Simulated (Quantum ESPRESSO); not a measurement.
**Bands by layer and vacuum level of an H-terminated C(111) film of 8 planes**

Wanted: the bands by layer, the work function or ionisation potential, and valence spectra of an H-terminated C(111) film of 8 planes.

Main program and level: Quantum ESPRESSO 7.5; DFT, PBEsol, plane waves, ultrasoft GBRV pseudopotentials, scalar-relativistic.

### Step 1. The starting structure

The cell holds 10 atoms: 2 H and 8 C. Its edges and angles: a = 2.522 Å, b = 2.522 Å, c = 22.913 Å, α = 90.0°, β = 90.0°, γ = 60.0°. It derives from C. How the cell was made: hydrogen film; 8 atomic planes, hydrogen on both faces; atomic planes: 8. Regions: L1, 1 atom (1 H); L2, 1 atom (1 C); L3, 1 atom (1 C); mid, 4 atoms (4 C); rest, 3 atoms (2 C and 1 H). Vacuum lies along c.

### Step 2. Relaxing the atoms

Levels and vacuum steps follow bond lengths, so the atoms are relaxed first. 4 atoms are held to stand for the bulk.

relax.in reads:

```
&control
  calculation = 'relax'
  prefix = 'pes'
  outdir = './tmp'
  pseudo_dir = './pp'
  tprnfor = .true.
  nstep = 45
  forc_conv_thr = 0.00117
/
&system
  ibrav = 0
  nat = 10
  ntyp = 2
  ecutwfc = 40.0
  ecutrho = 200.0
  occupations = 'smearing'
  nbnd = 27
  smearing = 'fd'
  degauss = 0.00147
/
&electrons
  conv_thr = 6e-08
  mixing_beta = 0.3
  electron_maxstep = 120
  mixing_mode = 'local-TF'
/
&ions
/
ATOMIC_SPECIES
H 1.0080 h_pbesol_v1.4.uspp.F.UPF
C 12.0110 c_pbesol_v1.2.uspp.F.UPF
CELL_PARAMETERS angstrom
 2.522249889 0.000000000 0.000000000
 1.261124944 2.184332478 0.000000000
 0.000000000 0.000000000 22.913077333
ATOMIC_POSITIONS crystal
H 0.000000000 0.000000000 0.694497605
C 0.000000000 0.000000000 0.646053654
C 0.666666667 0.666666667 0.623583861
C 0.666666667 0.666666667 0.556174482 0 0 0
C 0.333333333 0.333333333 0.533704689 0 0 0
C 0.333333333 0.333333333 0.466295311 0 0 0
C 0.000000000 0.000000000 0.443825518 0 0 0
C 0.000000000 0.000000000 0.376416139
C 0.666666667 0.666666667 0.353946346
H 0.666666667 0.666666667 0.305502395
K_POINTS automatic
12 12 1 0 0 0
```

Started as:

```
$ OMP_NUM_THREADS=1 mpirun -n 4 pw.x -nk 4 -in relax.in > relax.out
```

Log:

```text
Program PWSCF v.7.5 starts

     This program is part of the open-source Quantum ESPRESSO suite
     for quantum simulation of materials; please cite
         "P. Giannozzi et al., J. Phys.:Condens. Matter 21 395502 (2009);
         "P. Giannozzi et al., J. Phys.:Condens. Matter 29 465901 (2017);
         "P. Giannozzi et al., J. Chem. Phys. 152 154105 (2020);
          URL
     in publications or presentations arising from this work. More details at

     Parallel version (MPI & OpenMP), running on       4 processor cores
     Number of MPI processes:                 4
     Threads/MPI process:                     1

     MPI processes distributed on     1 nodes
     521576 MiB available memory on the printing compute node when the environment starts

     Current dimensions of program PWSCF are:
     Max number of different atomic species (ntypx) = 10
     Max number of k-points (npk) =  40000
     Max angular momentum in pseudopotentials (lmaxx) =  4
     Message from routine setup:
     using ibrav=0 with symmetry is DISCOURAGED, use correct ibrav instead

     K-points division:     npool     =       4
     Subspace diagonalization in iterative solution of the eigenvalue problem:
     a serial algorithm will be used

     G-vector sticks info
     --------------------
     sticks:   dense  smooth     PW     G-vecs:    dense   smooth      PW
     Sum         313     253     85                40839    29287    5765

     Using Slab Decomposition

     bravais-lattice index     =            0
     lattice parameter (alat)  =       4.7664  a.u.
     unit-cell volume          =     851.8966 (a.u.)^3
     number of atoms/cell      =           10
     number of atomic types    =            2
     number of electrons       =        34.00
     number of Kohn-Sham states=           27
     kinetic-energy cutoff     =      40.0000  Ry
     charge density cutoff     =     200.0000  Ry
     scf convergence threshold =      6.0E-08
     mixing beta               =       0.3000
     number of iterations used =            8  local-TF  mixing
     energy convergence thresh.=      1.0E-04
     force convergence thresh. =      1.2E-03
     Exchange-correlation= SLA  PW   PSX  PSC
                           (   1   4  10   8   0   0   0)
     nstep                     =           45

     celldm(1)=   4.766362  celldm(2)=   0.000000  celldm(3)=   0.000000
     celldm(4)=   0.000000  celldm(5)=   0.000000  celldm(6)=   0.000000

     crystal axes: (cart. coord. in units of alat)
               a(1) = (   1.000000   0.000000   0.000000 )
               a(2) = (   0.500000   0.866025   0.000000 )
               a(3) = (   0.000000   0.000000   9.084380 )

     reciprocal axes: (cart. coord. in units 2 pi/alat)
               b(1) = (  1.000000 -0.577350  0.000000 )
               b(2) = (  0.000000  1.154701  0.000000 )
               b(3) = (  0.000000  0.000000  0.110079 )

     PseudoPot. # 1 for H  read from file:
     ./pp/h_pbesol_v1.4.uspp.F.UPF
     Pseudo is Ultrasoft, Zval =  1.0
     Generated by new atomic code, or converted to UPF format
     Using radial grid of  615 points,  2 beta functions with:
                l(1) =   0
                l(2) =   0
     Q(r) pseudized with  8 coefficients,  rinner =    0.700

     PseudoPot. # 2 for C  read from file:
     ./pp/c_pbesol_v1.2.uspp.F.UPF
     Pseudo is Ultrasoft + core correction, Zval =  4.0
     Generated by new atomic code, or converted to UPF format
     Using radial grid of  721 points,  4 beta functions with:
                l(1) =   0
                l(2) =   0
                l(3) =   1
                l(4) =   1
     Q(r) pseudized with  8 coefficients,  rinner =    1.100   1.100   1.100

     atomic species   valence    mass     pseudopotential
     H                 1.00     1.00800     H ( 1.00)
     C                 4.00    12.01100     C ( 1.00)

     12 Sym. Ops., with inversion, found ( 6 have fractional translation)

   Cartesian axes

     site n.     atom                  positions (alat units)
         1        H      tau(   1) = (   0.0000000   0.0000000   6.3090804  )
         2        C      tau(   2) = (   0.0000000   0.0000000   5.8689971  )
         3        C      tau(   3) = (   1.0000000   0.5773503   5.6648730  )
         4        C      tau(   4) = (   1.0000000   0.5773503   5.0525005  )
         5        C      tau(   5) = (   0.5000000   0.2886751   4.8483764  )
         6        C      tau(   6) = (   0.5000000   0.2886751   4.2360040  )
         7        C      tau(   7) = (   0.0000000   0.0000000   4.0318798  )
         8        C      tau(   8) = (   0.0000000   0.0000000   3.4195074  )
         9        C      tau(   9) = (   1.0000000   0.5773503   3.2153832  )
        10        H      tau(  10) = (   1.0000000   0.5773503   2.7753000  )

     number of k points=    19  Fermi-Dirac smearing, width (Ry)=  0.0015
                       cart. coord. in units 2pi/alat
        k(    1) = (   0.0000000   0.0000000   0.0000000), wk =   0.0138889
        k(    2) = (   0.0000000   0.0962250   0.0000000), wk =   0.0833333
        k(    3) = (   0.0000000   0.1924501   0.0000000), wk =   0.0833333
        k(    4) = (   0.0000000   0.2886751   0.0000000), wk =   0.0833333
        k(    5) = (   0.0000000   0.3849002   0.0000000), wk =   0.0833333
        k(    6) = (   0.0000000   0.4811252   0.0000000), wk =   0.0833333
        k(    7) = (   0.0000000  -0.5773503   0.0000000), wk =   0.0416667
        k(    8) = (   0.0833333   0.1443376   0.0000000), wk =   0.0833333
        k(    9) = (   0.0833333   0.2405626   0.0000000), wk =   0.1666667
        k(   10) = (   0.0833333   0.3367877   0.0000000), wk =   0.1666667
        k(   11) = (   0.0833333   0.4330127   0.0000000), wk =   0.1666667
        k(   12) = (   0.0833333  -0.6254628   0.0000000), wk =   0.1666667
        k(   13) = (   0.1666667   0.2886751   0.0000000), wk =   0.0833333
        k(   14) = (   0.1666667   0.3849002   0.0000000), wk =   0.1666667
        k(   15) = (   0.1666667  -0.6735753   0.0000000), wk =   0.1666667
        k(   16) = (   0.1666667  -0.5773503   0.0000000), wk =   0.0833333
        k(   17) = (   0.2500000  -0.7216878   0.0000000), wk =   0.0833333
        k(   18) = (   0.2500000  -0.6254628   0.0000000), wk =   0.1666667
        k(   19) = (   0.3333333  -0.5773503   0.0000000), wk =   0.0277778

     Dense  grid:    40839 G-vectors     FFT dimensions: (  24,  24, 200)

     Smooth grid:    29287 G-vectors     FFT dimensions: (  24,  24, 180)

     Estimated max dynamical RAM per process >      57.09 MB

[...]
Davidson diagonalization with overlap
     ethr =  1.27E-09,  avg # of iterations =  1.1

[...]
total cpu time spent up to now is       85.7 secs

     total energy              =     -94.12778988 Ry
     estimated scf accuracy    <       0.00000029 Ry

     iteration #  7     ecut=    40.00 Ry     beta= 0.30
     Davidson diagonalization with overlap
     ethr =  8.62E-10,  avg # of iterations =  1.9

     negative rho (up, down):  1.536E-04 0.000E+00

     total cpu time spent up to now is       86.5 secs

     total energy              =     -94.12778993 Ry
     estimated scf accuracy    <       0.00000008 Ry

     iteration #  8     ecut=    40.00 Ry     beta= 0.30
     Davidson diagonalization with overlap
     ethr =  2.23E-10,  avg # of iterations =  1.0

     negative rho (up, down):  1.494E-04 0.000E+00

     total cpu time spent up to now is       87.3 secs

     total energy              =     -94.12778992 Ry
     estimated scf accuracy    <       0.00000010 Ry

     iteration #  9     ecut=    40.00 Ry     beta= 0.30
     Davidson diagonalization with overlap
     ethr =  2.23E-10,  avg # of iterations =  1.6

     negative rho (up, down):  1.487E-04 0.000E+00

     total cpu time spent up to now is       88.2 secs

     total energy              =     -94.12778990 Ry
     estimated scf accuracy    <       0.00000004 Ry

     iteration # 10     ecut=    40.00 Ry     beta= 0.30
     Davidson diagonalization with overlap
     ethr =  1.26E-10,  avg # of iterations =  2.1

     negative rho (up, down):  1.499E-04 0.000E+00

     total cpu time spent up to now is       89.1 secs

     total energy              =     -94.12778990 Ry
     estimated scf accuracy    <          2.4E-09 Ry

     iteration # 11     ecut=    40.00 Ry     beta= 0.30
     Davidson diagonalization with overlap
     ethr =  7.06E-12,  avg # of iterations =  2.4

     negative rho (up, down):  1.507E-04 0.000E+00

     total cpu time spent up to now is       90.1 secs

     total energy              =     -94.12778990 Ry
     estimated scf accuracy    <          2.2E-09 Ry

     iteration # 12     ecut=    40.00 Ry     beta= 0.30
     Davidson diagonalization with overlap
     ethr =  6.57E-12,  avg # of iterations =  1.5

     negative rho (up, down):  1.513E-04 0.000E+00

     total cpu time spent up to now is       91.0 secs

     total energy              =     -94.12778990 Ry
     estimated scf accuracy    <          2.6E-09 Ry

     iteration # 13     ecut=    40.00 Ry     beta= 0.30
     Davidson diagonalization with overlap
     ethr =  6.57E-12,  avg # of iterations =  2.0

     negative rho (up, down):  1.534E-04 0.000E+00

     total cpu time spent up to now is       91.7 secs

     End of self-consistent calculation

[...]
k = 0.0000 0.3849 0.0000 (  3644 PWs)   bands (ev):

[...]
k = 0.0000 0.4811 0.0000 (  3644 PWs)   bands (ev):

[...]
k = 0.0000-0.5774 0.0000 (  3664 PWs)   bands (ev):

[...]
k = 0.0833 0.1443 0.0000 (  3625 PWs)   bands (ev):

[...]
k = 0.0833 0.2406 0.0000 (  3613 PWs)   bands (ev):

[...]
k = 0.0833 0.3368 0.0000 (  3636 PWs)   bands (ev):

[...]
k = 0.0833 0.4330 0.0000 (  3645 PWs)   bands (ev):

[...]
k = 0.0833-0.6255 0.0000 (  3654 PWs)   bands (ev):

[...]
11.5271  11.8916  12.4939

          k = 0.1667 0.2887 0.0000 (  3639 PWs)   bands (ev):

[...]
11.0149  12.0357  12.1699

          k = 0.1667 0.3849 0.0000 (  3640 PWs)   bands (ev):

[...]
11.7550  12.0277  12.2737

          k = 0.1667-0.6736 0.0000 (  3646 PWs)   bands (ev):

[...]
12.0099  12.2334  12.3008

          k = 0.1667-0.5774 0.0000 (  3646 PWs)   bands (ev):

[...]
12.1482  12.4887  12.6688

          k = 0.2500-0.7217 0.0000 (  3645 PWs)   bands (ev):

[...]
-5.4700  -5.3237  -4.4413  -4.0087  -4.0082  -3.1085  -2.2447  -1.5436
    -0.5467   8.8011   9.1806   9.8644  10.4460  11.6879  11.7726  11.7996
    11.9810  12.8589  13.5009

          k = 0.2500-0.6255 0.0000 (  3668 PWs)   bands (ev):

   -12.3516 -11.6571 -10.8101  -9.7869  -9.4467  -8.6752  -8.1386  -7.4955
    -6.1167  -5.5535  -5.4165  -4.2370  -3.8291  -2.7942  -2.5389  -1.8269
    -1.3412   8.9801   9.5881  10.1944  10.6241  11.5574  11.8929  12.6437
    13.0353  13.6591  13.8565

          k = 0.3333-0.5774 0.0000 (  3633 PWs)   bands (ev):

   -11.0617 -11.0270 -11.0270  -9.7450  -9.7450  -8.5310  -8.1433  -8.1433
    -6.3681  -5.8686  -5.8686  -5.4275  -2.8645  -2.8645  -2.3935  -2.0774
    -2.0774   9.2192   9.9492   9.9492  10.1446  11.9426  11.9426  13.2293
    13.4089  13.4089  15.3668

     the Fermi energy is     4.9223 ev

!    total energy              =     -94.12778990 Ry
     estimated scf accuracy    <          2.8E-10 Ry
     smearing contrib. (-TS)   =      -0.00000000 Ry
     internal energy E=F+TS    =     -94.12778990 Ry

     The total energy is F=E-TS. E is the sum of the following terms:
     one-electron contribution =   -2023.28159197 Ry
     hartree contribution      =    1023.69473667 Ry
     xc contribution           =     -30.64007424 Ry
     ewald contribution        =     936.09913965 Ry

     convergence has been achieved in  13 iterations

     negative rho (up, down):  1.534E-04 0.000E+00

     Forces acting on atoms (cartesian axes, Ry/au):

[...]
atom    3 type  2   force =     0.00000000    0.00000000    0.00016251
     atom    4 type  2   force =     0.00000000    0.00000000   -0.00586712
     atom    5 type  2   force =    -0.00000000   -0.00000000    0.00016988
     atom    6 type  2   force =    -0.00000000    0.00000000   -0.00016988
     atom    7 type  2   force =     0.00000000    0.00000000    0.00586712
     atom    8 type  2   force =     0.00000000    0.00000000   -0.00016251
     atom    9 type  2   force =     0.00000000    0.00000000    0.00062573
     atom   10 type  1   force =     0.00000000    0.00000000   -0.00044680

     Total force =     0.001111     Total SCF correction =     0.000018
     Energy error            =      3.9E-05 Ry
     Gradient error          =      6.3E-04 Ry/Bohr

     bfgs converged in   7 scf cycles and   6 bfgs steps
     (criteria: energy <  1.0E-04 Ry, force <  1.2E-03 Ry/Bohr)

     End of BFGS Geometry Optimization

     Final energy             =     -94.1277899012 Ry

     File ./tmp/pes.bfgs deleted, as requested
Begin final coordinates

ATOMIC_POSITIONS (crystal)
H                0.0000000000       -0.0000000000        0.6935261713
C               -0.0000000000        0.0000000000        0.6447563102
C                0.6666666670        0.6666666670        0.6236292111
C                0.6666666670        0.6666666670        0.5561744820    0   0   0
C                0.3333333330        0.3333333330        0.5337046890    0   0   0
C                0.3333333330        0.3333333330        0.4662953110    0   0   0
C                0.0000000000        0.0000000000        0.4438255180    0   0   0
C                0.0000000000       -0.0000000000        0.3763707889
C                0.6666666670        0.6666666670        0.3552436898
H                0.6666666670        0.6666666670        0.3064738287
End final coordinates

     XML data file, charge density, pseudopotentials, collected wavefunctions

     Called by init_run:

     Called by electrons:

     Called by c_bands:

     Called by *egterg:

     Called by h_psi:
                                        0.00s GPU  (    1748 calls)

     General routines

     Parallel routines

=------------------------------------------------------------------------------=
   JOB DONE.
=------------------------------------------------------------------------------=
```

Elapsed: 92 s, on 4 MPI ranks of Arm Neoverse V2, shared host.

The steps of the relaxation:

| step | energy less that of the first step (eV) | largest force (eV/Å) |
| --- | --- | --- |
| 1 | 0.0000 | 1.1646 |
| 2 | -0.0161 | 0.6744 |
| 3 | -0.0284 | 0.1481 |
| 4 | -0.0296 | 0.1050 |
| 5 | -0.0308 | 0.1131 |
| 6 | -0.0321 | 0.0824 |
| 7 | -0.0327 | 0.1508 |

The atoms that moved most (Å):

| atom | dx | dy | dz | length |
| --- | --- | --- | --- | --- |
| C9 | 0.000 | 0.000 | 0.030 | 0.030 |
| C2 | 0.000 | 0.000 | -0.030 | 0.030 |
| H10 | 0.000 | 0.000 | 0.022 | 0.022 |
| H1 | 0.000 | 0.000 | -0.022 | 0.022 |

Numbers from this step:

```
free energy       : -1280.6738 eV
Fermi energy      : 4.922 eV
gap on the k-mesh : 2.860 eV
```

The relaxation ends 3.3 meV an atom lower, with a reported largest force of 0.15 eV/Å.

[end of part 1 of 4]

[Logs are printed without paths, hosts, clocks, repeated set-up lines and the standing remarks that a program may print on its own settings, such as how far it seeks lower states.]

[Hosts, paths, dates, database ids (printed as entryN), source tags and the programs' standing remarks are cut or masked in the printed files.]

[Maps of the electrostatic potential energy from the unnamed code leave out the sawtooth potential of an applied field or a dipole correction, so their vacuum need not be flat; work functions include it.]
